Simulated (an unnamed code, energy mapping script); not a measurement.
# MnF2: exchange couplings from total energies

Wanted: the magnetic order of MnF2, its couplings and an estimate of its ordering temperature, by PBEsol+U (4 eV).

Calculated with the unnamed code; PBEsol with U = 4 eV on Mn d, ortho-atomic projectors; plane waves, U on orthogonalised atomic orbitals unless named otherwise, collinear spin, no spin–orbit coupling.

### Step 1. The structure

Symmetry: P4_2/mnm, No. 136, tetragonal system. The conventional cell has a = 4.874 Å, b = 4.874 Å, c = 3.311 Å, α = 90.00°, β = 90.00°, γ = 90.00°. Nearest to Mn lie 6 F at 2.10 to 2.13 Å. F has 3 Mn at 2.10 to 2.13 Å nearest. Farther neighbours and most contacts between anions are not listed.

Structure file:

```cif
data_structure
_symmetry_space_group_name_H-M 'P4_2/mnm'
_symmetry_Int_Tables_number 136
_cell_length_a 4.8738
_cell_length_b 4.8738
_cell_length_c 3.3107
_cell_angle_alpha 90.000
_cell_angle_beta 90.000
_cell_angle_gamma 90.000
_cell_volume 78.64
loop_
_atom_site_label
_atom_site_type_symbol
_atom_site_symmetry_multiplicity
_atom_site_Wyckoff_symbol
_atom_site_fract_x
_atom_site_fract_y
_atom_site_fract_z
_atom_site_occupancy
Mn1 Mn 2 a 0.00000 0.00000 0.00000 1
F1 F 4 f 0.30530 0.30530 0.00000 1
```

The U corrects the self-interaction that lets semilocal functionals spread d and f electrons too far. Its value here is typed, not computed.

### Step 2. Run 1 (parallel; cell A, 12 atoms)

Each cell gets its own parallel run on the same mesh, so that most of the mesh error cancels in the differences.

Input file input.yaml:

```yaml
crystal:
  lattice:
    - [4.8738, 0.0, 0.0]
    - [0.0, 4.8738, 3.3107]
    - [0.0, -4.8738, 3.3107]
  atoms:
    - { symbol: Mn, position: [0.0, 0.0, 0.0], spin: 4.5 }
    - { symbol: Mn, position: [0.0, 0.5, 0.5], spin: 4.5 }
    - { symbol: Mn, position: [0.5, 0.5, 0.0], spin: 4.5 }
    - { symbol: Mn, position: [0.5, 0.0, 0.5], spin: 4.5 }
    - { symbol: F, position: [0.3053, 0.15265, 0.84735] }
    - { symbol: F, position: [0.3053, 0.65265, 0.34735] }
    - { symbol: F, position: [0.1947, 0.65265, 0.84735] }
    - { symbol: F, position: [0.1947, 0.15265, 0.34735] }
    - { symbol: F, position: [0.6947, 0.34735, 0.65265] }
    - { symbol: F, position: [0.6947, 0.84735, 0.15265] }
    - { symbol: F, position: [0.8053, 0.34735, 0.15265] }
    - { symbol: F, position: [0.8053, 0.84735, 0.65265] }
magnetization:
  spin_polarized: true
kpoints:
  mp_grid: { grid: [6, 5, 5] }
hamiltonian:
  xc: pbesol
  hubbard:
    sites:
      - { species: Mn, l: d, u_eff: 4.0 }
      - { site: 0, l: d, u_eff: 4.0, starting_ns: [{ spin: up, occupation_matrix: mn1_major }, { spin: down, occupation_matrix: mn1_minor }] }
      - { site: 1, l: d, u_eff: 4.0, starting_ns: [{ spin: up, occupation_matrix: mn1_major }, { spin: down, occupation_matrix: mn1_minor }] }
      - { site: 2, l: d, u_eff: 4.0, starting_ns: [{ spin: up, occupation_matrix: mn2_major }, { spin: down, occupation_matrix: mn2_minor }] }
      - { site: 3, l: d, u_eff: 4.0, starting_ns: [{ spin: up, occupation_matrix: mn2_major }, { spin: down, occupation_matrix: mn2_minor }] }
    projectors: ortho-atomic
    occupation_matrices:
      mn1_major:
        matrix:
          - [0.998, 0.0, 0.0, 0.0, 0.001]
          - [0.0, 0.998, 0.001, 0.0, 0.0]
          - [0.0, 0.001, 0.998, 0.0, 0.0]
          - [0.0, 0.0, 0.0, 0.999, 0.0]
          - [0.001, 0.0, 0.0, 0.0, 0.996]
      mn1_minor:
        matrix:
          - [0.041, 0.0, 0.0, 0.0, -0.028]
          - [0.0, 0.049, -0.024, 0.0, 0.0]
          - [0.0, -0.024, 0.049, 0.0, 0.0]
          - [0.0, 0.0, 0.0, 0.023, 0.0]
          - [-0.028, 0.0, 0.0, 0.0, 0.056]
      mn2_major:
        matrix:
          - [0.998, 0.0, 0.0, 0.0, -0.001]
          - [0.0, 0.998, -0.001, 0.0, 0.0]
          - [0.0, -0.001, 0.998, 0.0, 0.0]
          - [0.0, 0.0, 0.0, 0.999, 0.0]
          - [-0.001, 0.0, 0.0, 0.0, 0.996]
      mn2_minor:
        matrix:
          - [0.041, 0.0, 0.0, 0.0, 0.028]
          - [0.0, 0.049, 0.024, 0.0, 0.0]
          - [0.0, 0.024, 0.049, 0.0, 0.0]
          - [0.0, 0.0, 0.0, 0.023, 0.0]
          - [0.028, 0.0, 0.0, 0.0, 0.056]
scf:
  occupations: { method: fermi_dirac, width: 0.05 }
output:
  eigenvalues: true
```

Started as:

```
$ dft run input.yaml --threads 8 --pin off --max-ram 61440MiB --backend cuda --events-out ev --progress --plain --runs-dir out
```

Numbers of over 12 decimals in the logs are rounded to 6 here.

The program printed:

```text
Engine: dft, aarch64-unknown-linux-gnu
Pseudopotentials: kind: paw
Pseudopotential: Mn, paw, valence charge 15, recommended cutoff 420 eV (normal), Mn.paw
Pseudopotential: F, paw, valence charge 7, recommended cutoff 420 eV (normal), F.paw
Functional definition: PBEsol
  exchange = pbesol_x
  correlation = pbesol_c
[...]
Crystal: 12 atoms, lattice volume = 157.284 Å³
Basis set: ecut = 420 eV, 3059 PW (Γ)
Bands: 81, of which v1, the nominal top of the filled ones, is band 58 counted from 1 (57 counted from 0)
Symmetry: 16 space group operations
Space group: P42/mnm (ITA 136), of the structure as read, at distance tolerance 5.4e-5 Å
Magnetic group: BNS 136.495 (UNI 1155), of the structure as read, at distance tolerance 5.4e-5 Å
k-points: 36 of 150
Non-local potential: Mn, projectors of the file, l = 0: 3, l = 1: 2, l = 2: 3, l = 3: 1
Non-local potential: F, projectors of the file, l = 0: 2, l = 1: 2, l = 2: 1
PAW form: soft (Blöchl's): semilocal exchange-correlation on the pseudo side does not see the compensation charge
PAW frozen core: Mn, regenerated for the run's functional, and the local potential with it (the file was generated under x = pbe(κ = 0.804, μ = 0.219515), c = pbe(β = 0.066725))
PAW frozen core: F, regenerated for the run's functional, and the local potential with it (the file was generated under x = pbe(κ = 0.804, μ = 0.219515), c = pbe(β = 0.066725))
PAW one-centre angular grid: Mn, 590 points (default); XC on 64 Gauss nodes
PAW one-centre angular grid: F, 110 points (default); XC on 64 Gauss nodes
Initial density: superposition of atomic densities (chi_scale 0.1, normalization cell, long waves kept (reshape's long-wave potential 0.01 eV rms))
Starting moments: Σ|m| = 18 μB on 4 of 12 sites
Initial wavefunctions: pseudopotential atomic-orbital guess
[...]
Functional: x = pbesol(κ = 0.804, μ = 0.123457), c = pbesol(β = 0.046)
SCF iter   1: F=—  HF=-21925.033512 eV  |F-HF|=—  |Δ(HF+E_count)|=         —  Δρ=5.31e-1 (↑2.32e-1 ↓5.31e-1)  dr2=8.45e2  dr2_m=4.60e1  M=7.027 μB ∫|m|=7.027 μB  β_m=0.30  ethr=3.10e-3  ⟨swp⟩=5.1  Hψ=20238  notcnv=0  defer=77
preconditioner: auto → Kerker (q_TF=auto, 2.593 Å⁻¹)  [metal: Δε(μ)=0.004 eV  Ē_g=13.146 eV  σ=0.050 eV  W_gap=0.02  n_scr=46 (ndim 8)  ℏωp=27.1 eV  f_vac=0.064  D(μ)=20.39/eV (n_scr^D=304)]
spin=Collinear: Kerker preconditioning applied to the charge; magnetization (m = ρ↑ − ρ↓) channel mixes plain (no charge-response kernel on spin).
SCF iter   2: F=—  HF=-21884.225965 eV  |F-HF|=—  |Δ(HF+E_count)|=    4.08e1  Δρ=1.33e-1 (↑9.21e-2 ↓1.33e-1)  dr2=2.49e1  dr2_m=7.48e0  M=20.000 μB ∫|m|=20.000 μB  β_m=1.00  ethr=3.10e-3  ⟨swp⟩=4.1  Hψ=16237  notcnv=0  defer=604
preconditioner: auto → Resta (q_TF=auto, 2.593 Å⁻¹)  ε∞=3.8  [insulator: Δε(μ)=1.627 eV  Ē_g=16.100 eV  σ=0.050 eV  W_gap=1.00  n_scr=46 (ndim 8)  ℏωp=27.1 eV  f_vac=0.034  D(μ)=0.00/eV (n_scr^D=0)  ε∞_Penn≈3.8]
spin=Collinear: Resta preconditioning applied to the charge; magnetization (m = ρ↑ − ρ↓) channel mixes plain (no charge-response kernel on spin).
SCF iter   3: F=—  HF=-21878.122982 eV  |F-HF|=—  |Δ(HF+E_count)|=    6.10e0  Δρ=4.84e-2 (↑4.59e-2 ↓4.84e-2)  dr2=7.06e0  dr2_m=5.13e-2  M=20.000 μB ∫|m|=20.000 μB  β_m=1.00  ethr=3.10e-3  ⟨swp⟩=3.5  Hψ=12666  notcnv=0  defer=621
SCF iter   4: F=—  HF=-21878.685548 eV  |F-HF|=—  |Δ(HF+E_count)|=   5.63e-1  Δρ=1.45e-2 (↑1.37e-2 ↓1.45e-2)  dr2=3.42e-1  dr2_m=1.02e-1  M=20.000 μB ∫|m|=20.000 μB  β_m=0.30  ethr=3.10e-3  ⟨swp⟩=3.1  Hψ=12569  notcnv=0  defer=625
Mixer restart at iter 4: flushing history
spin-set hold released at iteration 4 (site moments contracting): the magnetisation degrees of freedom join the quasi-Newton model from the next iteration; the mixer history was flushed
SCF iter   5: F=—  HF=-21879.727815 eV  |F-HF|=—  |Δ(HF+E_count)|=    1.04e0  Δρ=1.01e-2 (↑8.39e-3 ↓1.01e-2)  dr2=1.58e-1  dr2_m=5.06e-2  M=20.000 μB ∫|m|=20.000 μB  β_m=0.65  ethr=2.95e-4  ⟨swp⟩=2.4  Hψ=7879  notcnv=0  defer=624
[...]
SCF 1 converged in 13 iterations: F = -21880.849204 eV  dr2 = 9.94e-10
[...]
SCF converged after 13 iterations
[...]
E_paw        = -6667.889267  (= ΣΔE_a)
  E_vpaw       = -1771.861474  (= ΣTr[D̂ρ^β])
  E_aug_tail   = 0.016105  (compensation charges beyond the density's cutoff)
  E_ewald      = -9910.015134
  E_core_change = 1.018142  (= ΣΔE_core)
  E_smearing   = -0.000000  (= −TS)
  E_closure    = -0.000000  (closes the sum)
  Σ components = -21880.849204   (vs F -21880.849204, Δ=0.00e0)
--- Specified on-site occupations, and those of the state reported ---
  electrons in the specified blocks: 20.8280 specified, 20.8240 found
  site 0 (l=d) ↑: largest change of an orbital's occupation 0.0005; electrons 4.9890 specified, 4.9888 found; spectral distance 0.0005
  site 1 (l=d) ↑: largest change of an orbital's occupation 0.0005; electrons 4.9890 specified, 4.9888 found; spectral distance 0.0005
  site 3 (l=d) ↑: largest change of an orbital's occupation 0.0005; electrons 4.9890 specified, 4.9888 found; spectral distance 0.0005
  site 2 (l=d) ↑: largest change of an orbital's occupation 0.0005; electrons 4.9890 specified, 4.9888 found; spectral distance 0.0005
  site 0 (l=d) ↓: largest change of an orbital's occupation 0.0004; electrons 0.2180 specified, 0.2172 found; spectral distance 0.0005
  site 2 (l=d) ↓: largest change of an orbital's occupation 0.0004; electrons 0.2180 specified, 0.2172 found; spectral distance 0.0005
  site 3 (l=d) ↓: largest change of an orbital's occupation 0.0004; electrons 0.2180 specified, 0.2172 found; spectral distance 0.0005
  site 1 (l=d) ↓: largest change of an orbital's occupation 0.0004; electrons 0.2180 specified, 0.2172 found; spectral distance 0.0005
--- Band table (eV; the first three rows and the last of 72) ---
  k-point 0 ↑: bands = [... 54 lower, 2.8895, 2.9094, 2.9094, 3.4725, 3.5594, 3.5594, 3.9616, 3.9616]
  k-point 1 ↑: bands = [... 54 lower, 3.0078, 3.0438, 3.0772, 3.6916, 3.7014, 3.7335, 3.8925, 3.9389]
  k-point 2 ↑: bands = [... 54 lower, 3.2418, 3.2614, 3.4153, 3.6970, 3.8045, 3.9232, 4.1418, 4.1629]
  k-point 35 ↓: bands = [... 54 lower, 11.1886, 11.1886, 11.3089, 11.3089, 11.4207, 11.4207, 11.4287]
Occupation matrices written to <dir>
```

Wall time 2.5 s (1 × NVIDIA GB200 with 8 threads of Arm Neoverse V2, shared host); peak memory 1.3 GiB.

Spin moment in the sphere by atom:

```
atom  spin moment in the sphere (μB)
 Mn1                            4.23
 Mn2                            4.23
 Mn3                            4.23
 Mn4                            4.23
  F5                            0.07
  F6                            0.07
  F7                            0.07
  F8                            0.07
  F9                            0.07
 F10                            0.07
 F11                            0.07
 F12                            0.07
```

The run ends ferromagnetic.

### Step 3. Run 2 (compensated +−+−; cell A, 12 atoms)

This order reverses 2 of the 2 neighbours at 3.31 Å, 4 of the 8 neighbours at 3.82 Å and 2 of the 4 neighbours at 4.87 Å, counted for an average magnetic atom.

input.yaml, as its differences from that of step 2:

```diff
@@ -7,5 +7,5 @@
     - { symbol: Mn, position: [0.0, 0.0, 0.0], spin: 4.5 }
-    - { symbol: Mn, position: [0.0, 0.5, 0.5], spin: 4.5 }
+    - { symbol: Mn, position: [0.0, 0.5, 0.5], spin: -4.5 }
     - { symbol: Mn, position: [0.5, 0.5, 0.0], spin: 4.5 }
-    - { symbol: Mn, position: [0.5, 0.0, 0.5], spin: 4.5 }
+    - { symbol: Mn, position: [0.5, 0.0, 0.5], spin: -4.5 }
     - { symbol: F, position: [0.3053, 0.15265, 0.84735] }
@@ -28,5 +28,5 @@
       - { site: 0, l: d, u_eff: 4.0, starting_ns: [{ spin: up, occupation_matrix: mn1_major }, { spin: down, occupation_matrix: mn1_minor }] }
-      - { site: 1, l: d, u_eff: 4.0, starting_ns: [{ spin: up, occupation_matrix: mn1_major }, { spin: down, occupation_matrix: mn1_minor }] }
+      - { site: 1, l: d, u_eff: 4.0, starting_ns: [{ spin: up, occupation_matrix: mn1_minor }, { spin: down, occupation_matrix: mn1_major }] }
       - { site: 2, l: d, u_eff: 4.0, starting_ns: [{ spin: up, occupation_matrix: mn2_major }, { spin: down, occupation_matrix: mn2_minor }] }
-      - { site: 3, l: d, u_eff: 4.0, starting_ns: [{ spin: up, occupation_matrix: mn2_major }, { spin: down, occupation_matrix: mn2_minor }] }
+      - { site: 3, l: d, u_eff: 4.0, starting_ns: [{ spin: up, occupation_matrix: mn2_minor }, { spin: down, occupation_matrix: mn2_major }] }
     projectors: ortho-atomic
```

The program printed:

```text
[...]
Crystal: 12 atoms, lattice volume = 157.284 Å³
Basis set: ecut = 420 eV, 3059 PW (Γ)
Bands: 81, of which v1, the nominal top of the filled ones, is band 58 counted from 1 (57 counted from 0)
Symmetry: 4 space group operations
[...]
k-points: 52 of 150
[...]
Starting moments: Σ|m| = 18 μB on 4 of 12 sites
Starting magnetic order: antiferromagnet; a translation exchanges its spin sublattices: spin-degenerate at every k-point
[...]
the translation (0, 0.5, 0.5) carries every atom to within crystal.symmetry.tolerance of an atom of its element with the starting moment reversed, but both spin channels are solved: the dense algebra is the device's
SCF iter   1: F=—  HF=-21925.585072 eV  |F-HF|=—  |Δ(HF+E_count)|=         —  Δρ=4.04e-1 (↑4.04e-1 ↓4.04e-1)  dr2=8.25e2  dr2_m=4.31e1  M=-0.000 μB ∫|m|=6.546 μB  β_m=0.30  ethr=3.10e-3  ⟨swp⟩=5.0  Hψ=30532  notcnv=0  defer=154
[...]
SCF iter   4: F=—  HF=-21878.810189 eV  |F-HF|=—  |Δ(HF+E_count)|=   6.33e-1  Δρ=1.41e-2 (↑1.41e-2 ↓1.41e-2)  dr2=3.74e-1  dr2_m=8.91e-2  M=0.000 μB ∫|m|=19.494 μB  β_m=0.30  ethr=3.10e-3  ⟨swp⟩=3.2  Hψ=17846  notcnv=0  defer=1144
[...]
SCF 1 converged in 12 iterations: F = -21880.884941 eV  dr2 = 2.59e-8
[...]
SCF converged after 12 iterations
[...]
E_paw        = -6667.925704  (= ΣΔE_a)
  E_vpaw       = -1772.011573  (= ΣTr[D̂ρ^β])
  E_aug_tail   = 0.016103  (compensation charges beyond the density's cutoff)
  E_ewald      = -9910.015134
  E_core_change = 1.018142  (= ΣΔE_core)
  E_smearing   = -0.000000  (= −TS)
  E_closure    = 0.000000  (closes the sum)
  Σ components = -21880.884941   (vs F -21880.884941, Δ=0.00e0)
--- Specified on-site occupations, and those of the state reported ---
  electrons in the specified blocks: 20.8280 specified, 20.8418 found
[...]
--- Band table (eV; the first three rows and the last of 104) ---
  k-point 0 ↑: bands = [... 54 lower, 4.2060, 4.6304, 5.0543, 5.6163, 8.6520, 10.9064, 10.9870, 11.1236]
  k-point 1 ↑: bands = [... 54 lower, 4.2462, 4.5907, 5.0171, 5.6271, 9.0387, 10.9135, 10.9754, 11.1145]
  k-point 2 ↑: bands = [... 54 lower, 4.3099, 4.5199, 4.9619, 5.6455, 9.9916, 10.9230, 10.9486, 11.0519]
  k-point 51 ↓: bands = [... 54 lower, 4.4760, 4.4760, 5.1994, 5.1994, 10.9915, 10.9915, 11.0961, 11.0961]
Occupation matrices written to <dir>
```

Elapsed: 2.7 s, on 1 × NVIDIA GB200 with 8 threads; peak memory 1.3 GiB.

Spin moment in the sphere by atom:

```
atom  spin moment in the sphere (μB)
 Mn1                            4.22
 Mn2                           -4.22
 Mn3                            4.22
 Mn4                           -4.22
  F5                            0.02
  F6                           -0.02
  F7                            0.02
  F8                           -0.02
  F9                           -0.02
 F10                            0.02
 F11                            0.02
 F12                           -0.02
```

The run ends antiferromagnetic, 8.93 meV a magnetic atom below the parallel order of its cell.

### Step 4. Uncompensated +++− start in cell A (12 atoms)

This order reverses 1 of the 2 neighbours at 3.31 Å, 4 of the 8 neighbours at 3.82 Å and 1 of the 4 neighbours at 4.87 Å, counted for an average magnetic atom.

input.yaml, as its differences from that of step 3:

```diff
@@ -7,3 +7,3 @@
     - { symbol: Mn, position: [0.0, 0.0, 0.0], spin: 4.5 }
-    - { symbol: Mn, position: [0.0, 0.5, 0.5], spin: -4.5 }
+    - { symbol: Mn, position: [0.0, 0.5, 0.5], spin: 4.5 }
     - { symbol: Mn, position: [0.5, 0.5, 0.0], spin: 4.5 }
@@ -28,3 +28,3 @@
       - { site: 0, l: d, u_eff: 4.0, starting_ns: [{ spin: up, occupation_matrix: mn1_major }, { spin: down, occupation_matrix: mn1_minor }] }
-      - { site: 1, l: d, u_eff: 4.0, starting_ns: [{ spin: up, occupation_matrix: mn1_minor }, { spin: down, occupation_matrix: mn1_major }] }
+      - { site: 1, l: d, u_eff: 4.0, starting_ns: [{ spin: up, occupation_matrix: mn1_major }, { spin: down, occupation_matrix: mn1_minor }] }
       - { site: 2, l: d, u_eff: 4.0, starting_ns: [{ spin: up, occupation_matrix: mn2_major }, { spin: down, occupation_matrix: mn2_minor }] }
```

The program printed:

```text
[...]
Crystal: 12 atoms, lattice volume = 157.284 Å³
Basis set: ecut = 420 eV, 3059 PW (Γ)
Bands: 81, of which v1, the nominal top of the filled ones, is band 58 counted from 1 (57 counted from 0)
Symmetry: 4 space group operations
[...]
k-points: 48 of 150
[...]
Starting moments: Σ|m| = 18 μB on 4 of 12 sites
[...]
electrons in the specified blocks: 20.8280 specified, 20.8406 found
[...]
--- Band table (eV; the first three rows and the last of 96) ---
  k-point 0 ↑: bands = [... 54 lower, 3.5248, 3.6501, 3.6530, 4.0490, 4.4077, 4.5561, 5.2672, 5.5588]
  k-point 1 ↑: bands = [... 54 lower, 3.5593, 3.6645, 3.7606, 3.9971, 4.4086, 4.5866, 5.1421, 5.4306]
  k-point 2 ↑: bands = [... 54 lower, 3.4568, 3.6430, 3.8748, 4.1770, 4.4224, 4.7256, 4.8172, 5.0729]
  k-point 47 ↓: bands = [... 54 lower, 10.9166, 10.9310, 11.0382, 11.1647, 11.1829, 11.2270, 11.2674]
Occupation matrices written to <dir>
[key lines of the parts left out:]
SCF converged after 13 iterations
```

Elapsed: 2.2 s, on 1 × NVIDIA GB200 with 8 threads; peak memory 1.3 GiB; 4.5 s of CPU time.

The run ends ferrimagnetic, 9.08 meV a magnetic atom below the parallel order of its cell.

### Step 5. Parallel start in cell B (6 atoms)

The parallel order again, as the reference for this cell.

Input file input.yaml:

```yaml
crystal:
  lattice:
    - [0.0, 0.0, 3.3107]
    - [4.8738, 0.0, 0.0]
    - [0.0, 4.8738, 0.0]
  atoms:
    - { symbol: Mn, position: [0.0, 0.0, 0.0], spin: 4.5 }
    - { symbol: Mn, position: [0.5, 0.5, 0.5], spin: 4.5 }
    - { symbol: F, position: [0.0, 0.3053, 0.3053] }
    - { symbol: F, position: [0.5, 0.1947, 0.8053] }
    - { symbol: F, position: [0.0, 0.6947, 0.6947] }
    - { symbol: F, position: [0.5, 0.8053, 0.1947] }
magnetization:
  spin_polarized: true
kpoints:
  mp_grid: { grid: [8, 6, 6] }
hamiltonian:
  xc: pbesol
  hubbard:
    sites:
      - { species: Mn, l: d, u_eff: 4.0 }
      - { site: 0, l: d, u_eff: 4.0, starting_ns: [{ spin: up, occupation_matrix: mn1_major }, { spin: down, occupation_matrix: mn1_minor }] }
      - { site: 1, l: d, u_eff: 4.0, starting_ns: [{ spin: up, occupation_matrix: mn2_major }, { spin: down, occupation_matrix: mn2_minor }] }
    projectors: ortho-atomic
    occupation_matrices:
      mn1_major:
        matrix:
          - [0.998, 0.0, 0.0, 0.0, 0.001]
          - [0.0, 0.998, 0.001, 0.0, 0.0]
          - [0.0, 0.001, 0.998, 0.0, 0.0]
          - [0.0, 0.0, 0.0, 0.999, 0.0]
          - [0.001, 0.0, 0.0, 0.0, 0.996]
      mn1_minor:
        matrix:
          - [0.041, 0.0, 0.0, 0.0, -0.028]
          - [0.0, 0.049, -0.024, 0.0, 0.0]
          - [0.0, -0.024, 0.049, 0.0, 0.0]
          - [0.0, 0.0, 0.0, 0.023, 0.0]
          - [-0.028, 0.0, 0.0, 0.0, 0.056]
      mn2_major:
        matrix:
          - [0.998, 0.0, 0.0, 0.0, -0.001]
          - [0.0, 0.998, -0.001, 0.0, 0.0]
          - [0.0, -0.001, 0.998, 0.0, 0.0]
          - [0.0, 0.0, 0.0, 0.999, 0.0]
          - [-0.001, 0.0, 0.0, 0.0, 0.996]
      mn2_minor:
        matrix:
          - [0.041, 0.0, 0.0, 0.0, 0.028]
          - [0.0, 0.049, 0.024, 0.0, 0.0]
          - [0.0, 0.024, 0.049, 0.0, 0.0]
          - [0.0, 0.0, 0.0, 0.023, 0.0]
          - [0.028, 0.0, 0.0, 0.0, 0.056]
scf:
  occupations: { method: fermi_dirac, width: 0.05 }
output:
  eigenvalues: true
```

The program printed:

```text
[...]
device memory: the entry about to start is reckoned to put 5.1 GiB on a device that reports 182.5 GiB free
GPU FFT provider: cuFFT
GPU libraries: cuBLAS 13.8.1, cuFFT 12.4.0, cuSOLVER 12.3.2
GPU matrix products: emulated (plane waves: as basis.precision tells), large ones in fixed point in workspaces of 1.00 GiB
Crystal: 6 atoms, lattice volume = 78.642 Å³
[...]
k-point 0 ↑: bands = [... 25 lower, 2.7559, 2.7559, 2.8448, 2.8895, 3.4725, 4.1500, 5.3349, 5.3349, ... 8 higher]
  k-point 1 ↑: bands = [... 25 lower, 2.8403, 2.9203, 3.0002, 3.0123, 3.7375, 4.0834, 5.2955, 5.3054, ... 8 higher]
  k-point 2 ↑: bands = [... 25 lower, 3.0238, 3.0512, 3.1227, 3.2925, 3.8804, 4.3584, 5.2191, 5.2376, ... 8 higher]
  k-point 49 ↓: bands = [... 25 lower, 11.0833, 11.0964, 11.0964, 11.3374, 11.3374, 11.6447, 11.6447, 11.9561, ... 8 higher]
Occupation matrices written to <dir>
[key lines of the parts left out:]
SCF converged after 12 iterations
Magnetization: 10.0000 μB (34.0000 up, 24.0000 down)
Free energy (F): -10940.424386 eV
Fermi energy:    7.083883 eV
```

Wall time 1.6 s (1 × NVIDIA GB200 with 8 threads); peak memory 1.1 GiB.

The run ends ferromagnetic. For each magnetic atom its energy differs from the parallel run of the first cell by 0.11 meV, an error that one common reference would have brought in.

[end of part 1 of 3]

[Logs and program files are shortened in this print: banners, set-up blocks, solver, clock and traceback lines can be left out without a mark of their own.]

[Logs are printed without paths, hosts, clocks, repeated set-up lines and the standing remarks that a program may print on its own settings, such as how far it seeks lower states.]

[Hosts, paths, dates, database ids (printed as entryN), source tags and the programs' standing remarks are cut or masked in the printed files.]

[Where a cell is said to come from a database of computed structures, the database is the Materials Project.]
